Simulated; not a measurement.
# Current across vacuum gaps: Cu(100) / 4.75 Å vacuum / Cu(100) and others, part 2 of 2

Wanted: the decay constant and apparent barrier from a series of gaps about Cu(100) / 4.75 Å vacuum / Cu(100).

unnamed code; plane-wave DFT, LDA, PAW files; density and current solved under bias between two reservoirs (Landauer), atoms on ideal sites; PAW set soft_1.

So far, I/V at the lowest positive bias, per cell (G₀): step 2 (gap of 4.75 Å) 0.0717.

## (3) Gap of 6.5 Å, plane to plane

The gap changes to 6.5 Å.

The cell differs from the one that the last finished run ended in (c 65.744 → 67.494 Å).

Contents of input.yaml:

```yaml
crystal:
  lattice:
    - [2.5561627297, 0.0, 0.0]
    - [0.0, 2.5561627297, 0.0]
    - [0.0, 0.0, 67.49448]
  atoms:
    - { symbol: Cu, position: [0.0, 0.0, 0.1037121851] }
    - { symbol: Cu, position: [0.5, 0.5, 0.1304918565] }
    - { symbol: Cu, position: [0.0, 0.0, 0.157271528] }
    - { symbol: Cu, position: [0.5, 0.5, 0.1840511994] }
    - { symbol: Cu, position: [0.0, 0.0, 0.2108308709] }
    - { symbol: Cu, position: [0.5, 0.5, 0.2376105424] }
    - { symbol: Cu, position: [0.0, 0.0, 0.2643902138] }
    - { symbol: Cu, position: [0.5, 0.5, 0.2911698853] }
    - { symbol: Cu, position: [0.0, 0.0, 0.3179495568] }
    - { symbol: Cu, position: [0.5, 0.5, 0.3447292282] }
    - { symbol: Cu, position: [0.0, 0.0, 0.3715088997] }
    - { symbol: Cu, position: [0.5, 0.5, 0.3982885712] }
    - { symbol: Cu, position: [0.0, 0.0, 0.4250682426] }
    - { symbol: Cu, position: [0.5, 0.5, 0.4518479141] }
    - { symbol: Cu, position: [0.5, 0.5, 0.5481520859] }
    - { symbol: Cu, position: [0.0, 0.0, 0.5749317574] }
    - { symbol: Cu, position: [0.5, 0.5, 0.6017114288] }
    - { symbol: Cu, position: [0.0, 0.0, 0.6284911003] }
    - { symbol: Cu, position: [0.5, 0.5, 0.6552707718] }
    - { symbol: Cu, position: [0.0, 0.0, 0.6820504432] }
    - { symbol: Cu, position: [0.5, 0.5, 0.7088301147] }
    - { symbol: Cu, position: [0.0, 0.0, 0.7356097862] }
    - { symbol: Cu, position: [0.5, 0.5, 0.7623894576] }
    - { symbol: Cu, position: [0.0, 0.0, 0.7891691291] }
    - { symbol: Cu, position: [0.5, 0.5, 0.8159488006] }
    - { symbol: Cu, position: [0.0, 0.0, 0.842728472] }
    - { symbol: Cu, position: [0.5, 0.5, 0.8695081435] }
    - { symbol: Cu, position: [0.0, 0.0, 0.8962878149] }
kpoints:
  mp_grid: { grid: [8, 8, 1] }
hamiltonian:
  xc: lda
  pseudopotentials: { kind: paw, paw: { folder: soft_1 }, xc_functional: pbe }
scf:
  occupations: { method: fermi_dirac, width: 0.1 }
  max_iter: 80
output:
  current_voltage:
    leads: [[6, 8], [20, 22]]
    bias: [0.6]
    kmesh: [16, 16]
    de: 0.036
    electrode_ends: [13, 14]
  write_potential: true
  write_density: true
  volumetric_format: npy
```

The run is started by

```sh
dft run input.yaml --threads 4 --pin off --max-ram 15360MiB --backend cpu --events-out ev --progress --plain --runs-dir out
```

Numbers of over 12 decimals in the logs are rounded to 6 here.

The log of the run:

```text
[...]
Crystal: 28 atoms, lattice volume = 441.007 Å³
Basis set: ecut = 420 eV, 8685 PW (Γ)
Bands: 320, of which v1, the nominal top of the filled ones, is band 266 counted from 1 (265 counted from 0)
Symmetry: 16 space group operations
[...]
k-points: 15 of 64
[...]
k-point 2: bands = [... 262 lower, 9.2179, 9.2179, 9.2187, 9.2187, 9.3015, 9.3061, 9.8148, 9.8215, ... 50 higher]
  k-point 14: bands = [... 262 lower, 13.2514, 13.2514, 13.9154, 13.9154, 13.9157, 13.9157, 14.6734, 14.6734, ... 50 higher]
--- Current–voltage curve ---
[...]
electrodes : end at 30.50 and 37.00 Å
  density    : 322 bands, filled at a thermal energy of 1.000e-1 eV; current at 300 K
[...]
At 0 V the conductance is 2.0130e-7 S, 3.0808e12 S/m².
[key lines of the parts left out:]
SCF converged after 14 iterations
Free energy (F): -183555.681531 eV
Fermi energy:    10.725736 eV
```

Run time: 9.9 min. Hardware: 4 threads of Arm Neoverse V1, shared host; peak memory 4.7 GiB; 38 min of CPU time.

This step gave:

```
free energy                               : -183555.6815 eV
energy at zero smearing                   : -183555.4985 eV
Fermi energy                              : 10.73 eV
conductance at 0 V                        : 3.08e12 S/m²
conductance at 0 V per cell               : 0.002598 G₀
current at 0.6 V                          : 1.26e-7 A
voltage drop at 0.6 V                     : 0.5982 V
I/V at the lowest positive bias, per cell : 0.002718 G₀
```

Cell area 6.534 Å². Current through one cell, I against bias:

| bias (V) | current through one cell, I (nA) |
| --- | --- |
| 0.000 | 0 |
| 0.600 | 126 |

I/V at 0.6 V is 0.002718 G0 per cell, against 0.07169 at 4.75 Å.

## (4) The sweep at 3.25 Å, gap 3.25 A, plane to plane

The gap changes to 3.25 Å.

The cell differs from the one that the last finished run ended in (c 67.494 → 64.244 Å).

Contents of input.yaml:

```yaml
crystal:
  lattice:
    - [2.5561627297, 0.0, 0.0]
    - [0.0, 2.5561627297, 0.0]
    - [0.0, 0.0, 64.24448]
  atoms:
    - { symbol: Cu, position: [0.0, 0.0, 0.1089587775] }
    - { symbol: Cu, position: [0.5, 0.5, 0.1370931791] }
    - { symbol: Cu, position: [0.0, 0.0, 0.1652275806] }
    - { symbol: Cu, position: [0.5, 0.5, 0.1933619822] }
    - { symbol: Cu, position: [0.0, 0.0, 0.2214963838] }
    - { symbol: Cu, position: [0.5, 0.5, 0.2496307854] }
    - { symbol: Cu, position: [0.0, 0.0, 0.277765187] }
    - { symbol: Cu, position: [0.5, 0.5, 0.3058995886] }
    - { symbol: Cu, position: [0.0, 0.0, 0.3340339902] }
    - { symbol: Cu, position: [0.5, 0.5, 0.3621683917] }
    - { symbol: Cu, position: [0.0, 0.0, 0.3903027933] }
    - { symbol: Cu, position: [0.5, 0.5, 0.4184371949] }
    - { symbol: Cu, position: [0.0, 0.0, 0.4465715965] }
    - { symbol: Cu, position: [0.5, 0.5, 0.4747059981] }
    - { symbol: Cu, position: [0.5, 0.5, 0.5252940019] }
    - { symbol: Cu, position: [0.0, 0.0, 0.5534284035] }
    - { symbol: Cu, position: [0.5, 0.5, 0.5815628051] }
    - { symbol: Cu, position: [0.0, 0.0, 0.6096972067] }
    - { symbol: Cu, position: [0.5, 0.5, 0.6378316083] }
    - { symbol: Cu, position: [0.0, 0.0, 0.6659660098] }
    - { symbol: Cu, position: [0.5, 0.5, 0.6941004114] }
    - { symbol: Cu, position: [0.0, 0.0, 0.722234813] }
    - { symbol: Cu, position: [0.5, 0.5, 0.7503692146] }
    - { symbol: Cu, position: [0.0, 0.0, 0.7785036162] }
    - { symbol: Cu, position: [0.5, 0.5, 0.8066380178] }
    - { symbol: Cu, position: [0.0, 0.0, 0.8347724194] }
    - { symbol: Cu, position: [0.5, 0.5, 0.8629068209] }
    - { symbol: Cu, position: [0.0, 0.0, 0.8910412225] }
kpoints:
  mp_grid: { grid: [8, 8, 1] }
hamiltonian:
  xc: lda
  pseudopotentials: { kind: paw, paw: { folder: soft_1 }, xc_functional: pbe }
scf:
  occupations: { method: fermi_dirac, width: 0.1 }
  max_iter: 80
output:
  current_voltage:
    leads: [[6, 8], [20, 22]]
    bias: [0.6]
    kmesh: [16, 16]
    de: 0.036
    electrode_ends: [13, 14]
  write_potential: true
  write_density: true
  volumetric_format: npy
```

The log of the run:

```text
[...]
Crystal: 28 atoms, lattice volume = 419.771 Å³
Basis set: ecut = 420 eV, 8275 PW (Γ)
Bands: 320, of which v1, the nominal top of the filled ones, is band 266 counted from 1 (265 counted from 0)
Symmetry: 16 space group operations
[...]
k-points: 15 of 64
[...]
k-point 2: bands = [... 262 lower, 9.9782, 9.9928, 9.9947, 9.9948, 10.0054, 10.1728, 10.4980, 10.7081, ... 50 higher]
  k-point 14: bands = [... 262 lower, 14.0472, 14.0472, 14.6588, 14.6588, 14.7218, 14.7218, 15.4057, 15.4057, ... 50 higher]
--- Current–voltage curve ---
[...]
electrodes : end at 30.50 and 33.75 Å
  density    : 322 bands, filled at a thermal energy of 1.000e-1 eV; current at 300 K
[...]
At 0 V the conductance is 3.7758e-5 S, 5.7787e14 S/m².
[key lines of the parts left out:]
SCF converged after 14 iterations
Free energy (F): -183556.074094 eV
Fermi energy:    11.502630 eV
```

The job ended after 9.7 min (4 threads; peak memory 4.5 GiB; 37 min of CPU time).

This step gave:

```yaml
free_energy: -183556.0741 eV
energy_at_zero_smearing: -183555.8929 eV
fermi_energy: 11.50 eV
conductance_at_0_v: 5.78e14 S/m²
conductance_at_0_v_per_cell: 0.4873 G₀
current_at_0p6_v: 2.23e-5 A
voltage_drop_at_0p6_v: 0.4479 V
i_v_at_the_lowest_positive_bias_per_cell: 0.4804 G₀
```

Cell area 6.534 Å². Table of current through one cell, I by bias:

| bias (V) | current through one cell, I (μA) |
| --- | --- |
| 0.000 | 0 |
| 0.600 | 22.3 |

I/V at 0.6 V is 0.4804 G0 per cell, against 0.002718 at 6.5 Å.

By hand for the two widest gaps: β = ln(0.0717/0.00272) / (6.5 − 4.75) Å = 1.87 Å⁻¹, and ħ²β²/8m = 0.9525 eV Å² × β² = 3.33 eV.

## (5) Cost and result by level

Times are for 4 threads of Arm Neoverse V1, shared host. The series side by side:

```csv
no.,"gap (A, plane to plane)","I/V at the lowest positive bias, per cell (G₀)",current at 0.6 V (A),time,memory (GiB)
1,3.25,0.4804,2.23e-5,9.7 min,4.5
2,4.75,0.07169,3.33e-6,9.8 min,5.2
3,6.5,0.002718,1.26e-7,9.9 min,4.7
```

The runs together. Table of transmission per spin at 0 V, zone mean by energy, zero at the Fermi level:

| energy (eV) | 3.25 | 4.75 | 6.5 |
| --- | --- | --- | --- |
| -0.288 | 0.462 | 0.0575 | 0.00174 |
| -0.252 | 0.465 | 0.0589 | 0.00183 |
| -0.216 | 0.467 | 0.0605 | 0.00192 |
| -0.180 | 0.470 | 0.0620 | 0.00201 |
| -0.144 | 0.474 | 0.0637 | 0.00212 |
| -0.108 | 0.478 | 0.0654 | 0.00222 |
| -0.072 | 0.481 | 0.0671 | 0.00234 |
| -0.036 | 0.483 | 0.0689 | 0.00246 |
| 0.000 | 0.488 | 0.0708 | 0.00259 |
| 0.036 | 0.491 | 0.0727 | 0.00273 |
| 0.072 | 0.494 | 0.0746 | 0.00288 |
| 0.108 | 0.498 | 0.0766 | 0.00303 |
| 0.144 | 0.497 | 0.0784 | 0.00319 |
| 0.180 | 0.506 | 0.0810 | 0.00337 |
| 0.216 | 0.507 | 0.0831 | 0.00356 |
| 0.252 | 0.510 | 0.0853 | 0.00376 |
| 0.288 | 0.513 | 0.0876 | 0.00397 |

## (6) What came out

- I/V at 0.6 V, gap 3.25 Å: 0.4804 G0 per cell
- I/V at 0.6 V, gap 4.75 Å: 0.07169 G0 per cell
- I/V at 0.6 V, gap 6.5 Å: 0.002718 G0 per cell
- decay constant β over all gaps: 1.60 Å⁻¹
- decay constant β between the two widest gaps: 1.87 Å⁻¹
- apparent barrier ħ²β²/8m from the widest gaps: 3.33 eV

In words: Between the two widest gaps the current (at 0.6 V) falls by a factor of 6.5 per ångström (β = 1.9 Å⁻¹), an apparent barrier of 3.3 eV. The gaps are counted from plane to plane of nuclei. Over all gaps β is 1.6 Å⁻¹, lower, since the current saturates towards contact (0.48 G0 per cell at 3.25 Å). An apparent barrier under the work function is expected while the two surface potentials overlap. At 0.6 V the share of the bias that falls between the cuts in the two leads rises from 75 % at 3.25 Å to 99.7 % at 6.5 Å. On every other k-point the current at 3.25 Å differs by up to 4.3 % (at 0.6 V), a sign, though no proof, that the mesh serves.

[Logs are printed without paths, hosts, clocks, repeated set-up lines and the standing remarks that a program may print on its own settings, such as how far it seeks lower states.]

[Hosts, paths, dates, database ids (printed as entryN), source tags and the programs' standing remarks are cut or masked in the printed files.]
